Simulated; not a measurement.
# Rh(100) / 1 layer LiF / Rh(100) under bias

How much leaks through the barrier in Rh(100) / 1 layer LiF / Rh(100)?

Method: plane-wave DFT, PBE+D3(BJ), PAW files; relaxation of a short slab with its lowest layers held; PAW set soft_1, in the first sound run; inputs show where later runs differ.

### 1. The starting structure

The cell holds 10 atoms: 8 Rh, 1 F and 1 Li. Its edges and angles: a = 2.689 Å, b = 2.689 Å, c = 32.209 Å, α = 90.0°, β = 90.0°, γ = 90.0°. It derives from LiF and Rh. Vacuum lies along c.

### 2. Relaxation of a short slab

The distances at the junction aren't known in advance. A short slab of four layers a side finds them cheaply; its lowest layers are held. D3(BJ) dispersion is added in case the barrier binds weakly; it also acts between the metal's atoms, where it tends to overbind.

The input, input.yaml:

```yaml
crystal:
  lattice:
    - [2.6891977995, 0.0, 0.0]
    - [0.0, 2.6891977995, 0.0]
    - [0.0, 0.0, 32.2093]
  atoms:
    - { symbol: Rh, position: [0.5, 0.5, 0.1862816019] }
    - { symbol: Rh, position: [0.0, 0.0, 0.2453188986] }
    - { symbol: Rh, position: [0.5, 0.5, 0.3043561953] }
    - { symbol: Rh, position: [0.0, 0.0, 0.3633934919] }
    - { symbol: F, position: [0.0, 0.0, 0.4534295995] }
    - { symbol: Li, position: [0.5, 0.5, 0.4534295995] }
    - { symbol: Rh, position: [0.0, 0.0, 0.5434657071] }
    - { symbol: Rh, position: [0.5, 0.5, 0.6025030038] }
    - { symbol: Rh, position: [0.0, 0.0, 0.6615403005] }
    - { symbol: Rh, position: [0.5, 0.5, 0.7205775972] }
kpoints:
  mp_grid: { grid: [9, 9, 1] }
hamiltonian:
  xc: pbe
  dispersion: d3bj
  pseudopotentials: { kind: paw, paw: { folder: soft_1 } }
scf:
  occupations: { method: fermi_dirac, width: 0.1 }
relax:
  f_tol: 0.03
  max_steps: 80
  constraints: [{ sites: [0, 1] }]
output:
  write_potential: true
  write_density: true
  volumetric_format: npy
```

Started as:

```bash
$ dft run input.yaml --threads 4 --pin off --max-ram 15360MiB --backend cpu --events-out ev --progress --plain --runs-dir out
```

Numbers of over 12 decimals in the logs are rounded to 6 here.

The log of the run:

```text
Warning: crystal.symmetry: narrowed to the stabiliser of the relax constraints — unitary ops 16 → 8; lowered at sites 0, 1, 8, 9 (the operations that carried what is held of a site onto what its image site leaves free; the constrained walk keeps no symmetry that its constraints do not admit)
Engine: dft, aarch64-unknown-linux-gnu
Pseudopotentials: kind: paw
Pseudopotential: Rh, paw, valence charge 17, recommended cutoff 420 eV (normal), soft_1/Rh.paw
Pseudopotential: F, paw, valence charge 7, recommended cutoff 420 eV (normal), soft_1/F.paw
Pseudopotential: Li, paw, valence charge 3, recommended cutoff 420 eV (normal), soft_1/Li.paw
Functional definition: PBE
  parameter kappa = 0.804
  parameter beta = 0.066725
  exchange = pbe_x(kappa = kappa, mu = beta*pi^2/3)
  correlation = pbe_c(beta = beta)
Crystal: 10 atoms, lattice volume = 232.931 Å³
Basis set: ecut = 420 eV, 4631 PW (Γ), exchange–correlation on 36×36×432 points (8 copies of the dense FFT grid, shifted against one another)
Bands: 88, of which v1, the nominal top of the filled ones, is band 73 counted from 1 (72 counted from 0)
Symmetry: 8 space group operations
k-points: 15 of 81
Non-local potential: Rh, projectors of the file, l = 0: 3, l = 1: 2, l = 2: 2, l = 3: 1
Non-local potential: F, projectors of the file, l = 0: 2, l = 1: 2, l = 2: 1
Non-local potential: Li, projectors of the file, l = 0: 3, l = 1: 2, l = 2: 1
PAW form: soft (Blöchl's): semilocal exchange-correlation on the pseudo side does not see the compensation charge
PAW one-centre angular grid: Rh, 590 points (default); XC on 64 Gauss nodes
PAW one-centre angular grid: F, 110 points (default); XC on 64 Gauss nodes
PAW one-centre angular grid: Li, 110 points (default); XC on 96 Gauss nodes
Initial density: superposition of atomic densities (neutral atoms: chi_scale 0, normalization atom)
Initial wavefunctions: pseudopotential atomic-orbital guess
Functional: x = pbe(κ = 0.804, μ = 0.219515), c = pbe(β = 0.066725)
SCF iter   1: F=—  HF=-52244.749136 eV  |F-HF|=—  |Δ(HF+E_count)|=         —  Δρ=8.32e-2  dr2=4.10e1  ethr=3.10e-3  ⟨swp⟩=6.9  Hψ=5022  notcnv=0  defer=9
preconditioner: auto → LDOS  [metal: Δε(μ)=0.002 eV  Ē_g=6.199 eV  σ=0.100 eV  W_gap=0.00  n_scr=60 (ndim 8)  ℏωp=21.5 eV  f_vac=0.367  D(μ)=15.02/eV (n_scr^D=170)  β→1.0]
SCF iter   2: F=—  HF=-52244.408437 eV  |F-HF|=—  |Δ(HF+E_count)|=   3.41e-1  Δρ=8.92e-2  dr2=1.70e1  ethr=3.10e-3  ⟨swp⟩=3.4  Hψ=3599  notcnv=0  defer=21
SCF iter   3: F=—  HF=-52239.612539 eV  |F-HF|=—  |Δ(HF+E_count)|=    4.80e0  Δρ=9.02e-3  dr2=3.83e-1  ethr=3.10e-3  ⟨swp⟩=2.5  Hψ=2889  notcnv=0  defer=28
SCF iter   4: F=—  HF=-52239.591045 eV  |F-HF|=—  |Δ(HF+E_count)|=   2.15e-2  Δρ=3.94e-3  dr2=4.74e-2  ethr=2.63e-4  ⟨swp⟩=2.0  Hψ=2288  notcnv=0  defer=28
SCF iter   5: F=—  HF=-52239.592444 eV  |F-HF|=—  |Δ(HF+E_count)|=   1.40e-3  Δρ=1.47e-3  dr2=1.35e-2  ethr=3.25e-5  ⟨swp⟩=2.0  Hψ=1981  notcnv=0  defer=28
SCF iter   6: F=—  HF=-52239.594596 eV  |F-HF|=—  |Δ(HF+E_count)|=   2.15e-3  Δρ=5.90e-4  dr2=1.84e-3  ethr=9.27e-6  ⟨swp⟩=2.0  Hψ=1747  notcnv=0  defer=28
SCF iter   7: F=—  HF=-52239.594469 eV  |F-HF|=—  |Δ(HF+E_count)|=   1.27e-4  Δρ=1.94e-4  dr2=1.90e-4  ethr=1.26e-6  ⟨swp⟩=2.0  Hψ=1940  notcnv=0  defer=28
SCF iter   8: F=—  HF=-52239.594465 eV  |F-HF|=—  |Δ(HF+E_count)|=   4.00e-6  Δρ=8.90e-5  dr2=4.28e-5  ethr=1.30e-7  ⟨swp⟩=2.6  Hψ=2315  notcnv=0  defer=28
SCF iter   9: F=-52239.594461 eV  HF=-52239.594466 eV  |F-HF|=5.02e-6  |Δ(HF+E_count)|=   9.41e-7  Δρ=3.84e-5  dr2=6.26e-6  ethr=1.54e-8  ⟨swp⟩=12.3  Hψ=11477  notcnv=0
SCF 1 converged in 9 iterations: F = -52239.594461 eV  dr2 = 6.26e-6
  Residual-converged pass: ⟨swp⟩=1.0  Hψ=1380  notcnv=0  max |occ|·‖R‖ = 7.1e-9 eV (tolerance 1.0e-8 eV)  dr2=6.26e-6  dr2_onsite=1.94e-7  max |Δocc| = 3.6e-11
  greatest PAW one-centre occupation: 1.000 electrons in one spin orbital (limit 2), on the Rh atom at site 2 (counted from 0), in its partial waves of l = 0
relax step   1: F+E_penalty+E_count = -52239.59446081 eV  Δ(F+E_penalty+E_count) = +0.000e0 eV  max|allowed force component| = 4.160e-1 eV/Å  Δτ_max = 0.0000 Å  (9 SCF iters, dr2 threshold 2.25e-5 eV, accepted)
Initial density: handed on by an earlier stage of this run
Initial wavefunctions: those handed on with the density
SCF iter   1: F=—  HF=-52239.741837 eV  |F-HF|=—  |Δ(HF+E_count)|=         —  Δρ=1.97e-2  dr2=1.03e1  ethr=3.10e-3  ⟨swp⟩=5.7  Hψ=3416  notcnv=0  defer=12
preconditioner: auto → LDOS  [metal: Δε(μ)=0.008 eV  Ē_g=6.383 eV  σ=0.100 eV  W_gap=0.02  n_scr=60 (ndim 8)  ℏωp=21.8 eV  f_vac=0.377  D(μ)=16.80/eV (n_scr^D=212)  β→1.0]
SCF iter   2: F=—  HF=-52239.672193 eV  |F-HF|=—  |Δ(HF+E_count)|=   6.96e-2  Δρ=6.20e-3  dr2=3.73e-1  ethr=3.10e-3  ⟨swp⟩=2.0  Hψ=1613  notcnv=0  defer=25
SCF iter   3: F=—  HF=-52239.655783 eV  |F-HF|=—  |Δ(HF+E_count)|=   1.64e-2  Δρ=5.57e-3  dr2=7.16e-2  ethr=2.55e-4  ⟨swp⟩=2.1  Hψ=2253  notcnv=0  defer=29
SCF iter   4: F=—  HF=-52239.641780 eV  |F-HF|=—  |Δ(HF+E_count)|=   1.40e-2  Δρ=1.16e-3  dr2=8.69e-3  ethr=4.91e-5  ⟨swp⟩=2.4  Hψ=2322  notcnv=0  defer=29
SCF iter   5: F=—  HF=-52239.641196 eV  |F-HF|=—  |Δ(HF+E_count)|=   5.84e-4  Δρ=5.55e-4  dr2=2.55e-3  ethr=5.96e-6  ⟨swp⟩=3.0  Hψ=2181  notcnv=0  defer=27
SCF iter   6: F=—  HF=-52239.641053 eV  |F-HF|=—  |Δ(HF+E_count)|=   1.43e-4  Δρ=3.09e-4  dr2=5.43e-4  ethr=1.75e-6  ⟨swp⟩=1.4  Hψ=1398  notcnv=0  defer=27
SCF iter   7: F=—  HF=-52239.641055 eV  |F-HF|=—  |Δ(HF+E_count)|=   2.38e-6  Δρ=9.73e-5  dr2=3.72e-5  ethr=3.72e-7  ⟨swp⟩=2.1  Hψ=1806  notcnv=0  defer=27
SCF iter   8: F=-52239.641052 eV  HF=-52239.641054 eV  |F-HF|=2.02e-6  |Δ(HF+E_count)|=   4.87e-7  Δρ=2.34e-5  dr2=2.74e-6  ethr=7.41e-9  ⟨swp⟩=12.9  Hψ=13365  notcnv=0
SCF 2 converged in 8 iterations: F = -52239.641052 eV  dr2 = 2.74e-6
  greatest PAW one-centre occupation: 1.000 electrons in one spin orbital (limit 2), on the Rh atom at site 8 (counted from 0), in its partial waves of l = 0
relax step   2: F+E_penalty+E_count = -52239.64105240 eV  Δ(F+E_penalty+E_count) = -4.659e-2 eV  max|allowed force component| = 1.560e-1 eV/Å  Δτ_max = 0.1924 Å  (8 SCF iters, dr2 threshold 1.08e-5 eV, accepted)
SCF iter   1: F=—  HF=-52239.814778 eV  |F-HF|=—  |Δ(HF+E_count)|=         —  Δρ=2.19e-2  dr2=1.18e1  ethr=3.10e-3  ⟨swp⟩=5.5  Hψ=3543  notcnv=0  defer=12
preconditioner: auto → LDOS  [metal: Δε(μ)=0.018 eV  Ē_g=6.393 eV  σ=0.100 eV  W_gap=0.04  n_scr=60 (ndim 8)  ℏωp=21.8 eV  f_vac=0.381  D(μ)=16.66/eV (n_scr^D=212)  β→1.0]
SCF iter   2: F=—  HF=-52239.716299 eV  |F-HF|=—  |Δ(HF+E_count)|=   9.85e-2  Δρ=7.54e-3  dr2=5.47e-1  ethr=3.10e-3  ⟨swp⟩=2.0  Hψ=1637  notcnv=0  defer=28
SCF iter   3: F=—  HF=-52239.689797 eV  |F-HF|=—  |Δ(HF+E_count)|=   2.65e-2  Δρ=5.88e-3  dr2=8.92e-2  ethr=3.74e-4  ⟨swp⟩=2.0  Hψ=2139  notcnv=0  defer=29
SCF iter   4: F=—  HF=-52239.674851 eV  |F-HF|=—  |Δ(HF+E_count)|=   1.49e-2  Δρ=1.39e-3  dr2=9.50e-3  ethr=6.11e-5  ⟨swp⟩=2.3  Hψ=2108  notcnv=0  defer=29
SCF iter   5: F=—  HF=-52239.674123 eV  |F-HF|=—  |Δ(HF+E_count)|=   7.28e-4  Δρ=6.26e-4  dr2=3.21e-3  ethr=6.51e-6  ⟨swp⟩=3.0  Hψ=2074  notcnv=0  defer=29
SCF iter   6: F=—  HF=-52239.673927 eV  |F-HF|=—  |Δ(HF+E_count)|=   1.96e-4  Δρ=3.57e-4  dr2=7.30e-4  ethr=2.20e-6  ⟨swp⟩=1.9  Hψ=1448  notcnv=0  defer=29
SCF iter   7: F=—  HF=-52239.673808 eV  |F-HF|=—  |Δ(HF+E_count)|=   1.19e-4  Δρ=8.77e-5  dr2=3.79e-5  ethr=5.00e-7  ⟨swp⟩=1.9  Hψ=1596  notcnv=0  defer=28
SCF iter   8: F=—  HF=-52239.673813 eV  |F-HF|=—  |Δ(HF+E_count)|=   5.10e-6  Δρ=2.44e-5  dr2=1.77e-6  ethr=2.60e-8  ⟨swp⟩=2.1  Hψ=1898  notcnv=0  defer=28
SCF iter   9: F=-52239.673814 eV  HF=-52239.673814 eV  |F-HF|=2.94e-8  |Δ(HF+E_count)|=   1.96e-7  Δρ=5.55e-6  dr2=2.32e-7  ethr=1.04e-9  ⟨swp⟩=11.7  Hψ=10831  notcnv=0
SCF 3 converged in 9 iterations: F = -52239.673814 eV  dr2 = 2.32e-7
  greatest PAW one-centre occupation: 1.000 electrons in one spin orbital (limit 2), on the Rh atom at site 7 (counted from 0), in its partial waves of l = 0
relax step   3: F+E_penalty+E_count = -52239.67381372 eV  Δ(F+E_penalty+E_count) = -3.276e-2 eV  max|allowed force component| = 1.380e-1 eV/Å  Δτ_max = 0.1938 Å  (9 SCF iters, dr2 threshold 1.52e-6 eV, accepted)
[...]
relax step   4: F+E_penalty+E_count = -52239.70101799 eV  Δ(F+E_penalty+E_count) = -2.720e-2 eV  max|allowed force component| = 3.791e-2 eV/Å  Δτ_max = 0.1918 Å  (8 SCF iters, dr2 threshold 2.68e-6 eV, accepted)
[...]
relax step   5: F+E_penalty+E_count = -52239.71874271 eV  Δ(F+E_penalty+E_count) = -1.772e-2 eV  max|allowed force component| = 2.273e-2 eV/Å  Δτ_max = 0.1936 Å  (10 SCF iters, accepted)
[...]
relax step   6: F+E_penalty+E_count = -52239.72069883 eV  Δ(F+E_penalty+E_count) = -1.956e-3 eV  max|allowed force component| = 1.695e-2 eV/Å  Δτ_max = 0.1422 Å  (10 SCF iters, accepted)
iter 1 solved again at ethr=2.23e-4 eV; its pass at ethr=3.10e-3 eV (dr2=3.26e-1 eV) is discarded
SCF iter   1: F=—  HF=-52239.728419 eV  |F-HF|=—  |Δ(HF+E_count)|=         —  Δρ=4.76e-3  dr2=3.38e-1  ethr=2.23e-4  ⟨swp⟩=1.1  Hψ=4017  notcnv=0  defer=28
preconditioner: auto → LDOS  [metal: Δε(μ)=0.014 eV  Ē_g=6.529 eV  σ=0.100 eV  W_gap=0.03  n_scr=60 (ndim 8)  ℏωp=21.8 eV  f_vac=0.394  D(μ)=16.60/eV (n_scr^D=204)  β→1.0]
SCF iter   2: F=—  HF=-52239.723941 eV  |F-HF|=—  |Δ(HF+E_count)|=   4.48e-3  Δρ=1.67e-3  dr2=2.73e-2  ethr=2.23e-4  ⟨swp⟩=1.6  Hψ=1364  notcnv=0  defer=28
SCF iter   3: F=—  HF=-52239.722518 eV  |F-HF|=—  |Δ(HF+E_count)|=   1.42e-3  Δρ=1.48e-3  dr2=4.66e-3  ethr=1.87e-5  ⟨swp⟩=2.2  Hψ=2389  notcnv=0  defer=28
SCF iter   4: F=—  HF=-52239.721433 eV  |F-HF|=—  |Δ(HF+E_count)|=   1.09e-3  Δρ=3.13e-4  dr2=3.52e-4  ethr=3.19e-6  ⟨swp⟩=2.5  Hψ=2362  notcnv=0  defer=28
SCF iter   5: F=—  HF=-52239.721382 eV  |F-HF|=—  |Δ(HF+E_count)|=   5.12e-5  Δρ=1.35e-4  dr2=1.16e-4  ethr=2.41e-7  ⟨swp⟩=3.0  Hψ=2161  notcnv=0  defer=28
SCF iter   6: F=—  HF=-52239.721361 eV  |F-HF|=—  |Δ(HF+E_count)|=   2.03e-5  Δρ=7.38e-5  dr2=3.02e-5  ethr=7.94e-8  ⟨swp⟩=2.0  Hψ=1596  notcnv=0  defer=28
SCF iter   7: F=—  HF=-52239.721306 eV  |F-HF|=—  |Δ(HF+E_count)|=   5.53e-5  Δρ=1.78e-5  dr2=1.79e-6  ethr=2.07e-8  ⟨swp⟩=2.1  Hψ=1728  notcnv=0  defer=28
SCF iter   8: F=-52239.721307 eV  HF=-52239.721307 eV  |F-HF|=1.13e-8  |Δ(HF+E_count)|=   8.00e-7  Δρ=4.42e-6  dr2=9.11e-8  ethr=6.85e-11  ⟨swp⟩=9.5  Hψ=10748  notcnv=0
SCF 7 converged in 8 iterations: F = -52239.721307 eV  dr2 = 9.11e-8
relax step   7: F+E_penalty+E_count = -52239.72130677 eV  Δ(F+E_penalty+E_count) = -6.079e-4 eV  max|allowed force component| = 7.936e-3 eV/Å  Δτ_max = 0.0394 Å  (8 SCF iters, accepted)
NSCF: frozen V_eff on 15 k-points
the band table was solved once a step of the walk had ended and its energy, with any forces and stress, was formed, with the checks that follow a solve (6473 applications of the Hamiltonian). They found nothing against the state; the energy, forces and stress were not computed again (output.eigenvalues in the input reference)
WARN: The output density's exchange-correlation potential varies sharply where the density is thin. Do not read a vacuum level from v_tot or v_xc, or from such a field of the output density. On a cell that repeats whose density bears no net charge and no dipole along the vacuum's axis use v_es (v_loc + v_h of the components); under efield.dipole_correction with no amplitude use v_es + v_field, which holds any externa [...]
SCF converged after 8 iterations
Free energy (F): -52239.721307 eV
Harris-Foulkes:  -52239.721307 eV  (|F-HF|=1.13e-8)
Internal energy: -52239.198327 eV  (E = F + TS)
E sigma→0 (E₀):  -52239.459817 eV
Entropy (-TS):   -0.522980 eV (-52.298 meV/atom)
Fermi energy:    8.647570 eV
--- Per-component energies (eV) ---
  E_band       = -2593.817610
  E_kinetic    = 4509.243840
  E_local      = -248900.485912  (includes V_loc(G=0)·N_el)
  E_nonlocal   = 2460.816909
  E_hartree    = 121935.525114
  E_xc         = -1695.645906
  E_vxc        = -2129.614707  (∫ρ·V_xc dr)
  E_paw        = -29057.932953  (= ΣΔE_a)
  E_vpaw       = -2404.791876  (= ΣTr[D̂ρ^β])
  E_aug_tail   = 0.001470  (compensation charges beyond the density's cutoff)
  E_ewald      = 98513.748101
  E_disp       = -4.468990  (pairwise vdW)
  E_smearing   = -0.522980  (= −TS)
  E_closure    = 0.000000  (closes the sum)
  Σ components = -52239.721307   (vs F -52239.721307, Δ=0.00e0)
--- Forces (eV/Å), atoms counted from 1 ---
  atom   1  Rh     0.00000000     0.00000000     0.41291788
  atom   2  Rh    -0.00000000     0.00000000    -0.41387096
  atom   3  Rh    -0.00000000     0.00000000    -0.00267525
  atom   4  Rh    -0.00000000     0.00000000     0.00023477
  atom   5  F      0.00000000     0.00000000    -0.00063456
  atom   6  Li    -0.00000000     0.00000000     0.00793613
  atom   7  Rh     0.00000000     0.00000000    -0.00074150
  atom   8  Rh    -0.00000000     0.00000000    -0.00354955
  atom   9  Rh     0.00000000     0.00000000     0.00174463
  atom  10  Rh     0.00000000     0.00000000    -0.00152768
  max |Σ_I F_I| component: 1.66e-4 eV/Å
--- Band table (eV; the first three rows and the last of 15) ---
  k-point 0: bands = [... 69 lower, 8.3402, 8.4242, 8.4498, 8.4498, 8.4664, 8.4664, 9.0700, 9.0844, ... 11 higher]
  k-point 1: bands = [... 69 lower, 7.9028, 7.9053, 7.9978, 8.2372, 8.6702, 8.7583, 8.7784, 8.8078, ... 11 higher]
  k-point 2: bands = [... 69 lower, 7.8415, 7.8563, 7.8650, 8.1950, 8.4428, 8.4547, 8.5995, 8.6104, ... 11 higher]
  k-point 14: bands = [... 69 lower, 9.2215, 9.2331, 9.4073, 9.4372, 9.7874, 9.8106, 9.9109, 9.9447, ... 11 higher]
--- Relaxed structure (7 steps of the walk, 7 accepted, 0 SCFs on fresh bases) ---
  F+E_penalty+E_count = -52239.72130677 eV   max|allowed force component| = 7.936e-3 eV/Å
  atoms:
    - { symbol: Rh, position: [0.5, 0.5, 0.186282] }
    - { symbol: Rh, position: [0.0, 0.0, 0.245319] }
    - { symbol: Rh, position: [0.5, 0.5, 0.304365] }
    - { symbol: Rh, position: [0, 0.0, 0.361780] }
    - { symbol: F, position: [0, 0.0, 0.441423] }
    - { symbol: Li, position: [0.5, 0.5, 0.440793] }
    - { symbol: Rh, position: [0, 0.0, 0.520624] }
    - { symbol: Rh, position: [0.5, 0.5, 0.577995] }
    - { symbol: Rh, position: [0, 0.0, 0.637430] }
    - { symbol: Rh, position: [0.5, 0.5, 0.694643] }
```

It took 56 s on 4 threads of Arm Neoverse V2, shared host; peak memory 0.8 GiB.

This run has no spin polarisation, although Rh can carry a moment.

The steps of the relaxation:

```
step  energy less that of the first step (eV)  largest force component (eV/Å)
   1                                   0.0000                          0.4160
   2                                  -0.0466                          0.1560
   3                                  -0.0794                          0.1380
   4                                  -0.1066                          0.0379
   5                                  -0.1243                          0.0227
   6                                  -0.1262                          0.0169
   7                                  -0.1268                          0.0079
```

The atoms that moved most (Å):

```
atom     dx     dy      dz  length
Rh10  0.000  0.000  -0.835   0.835
 Rh8  0.000  0.000  -0.789   0.789
 Rh9  0.000  0.000  -0.777   0.777
 Rh7  0.000  0.000  -0.736   0.736
 Li6  0.000  0.000  -0.407   0.407
  F5  0.000  0.000  -0.387   0.387
 Rh4  0.000  0.000  -0.052   0.052
```

This step gave:

```
free energy             : -52239.7213 eV
energy at zero smearing : -52239.4598 eV
Fermi energy            : 8.648 eV
```

The largest force component on a free atom ends at 0.0079 eV/Å, under the tolerance of 0.03, after 7 steps.

(Part 1 of 2 ends here.)

[Logs are printed without paths, hosts, clocks, repeated set-up lines and the standing remarks that a program may print on its own settings, such as how far it seeks lower states.]

[Hosts, paths, dates, database ids (printed as entryN), source tags and the programs' standing remarks are cut or masked in the printed files.]
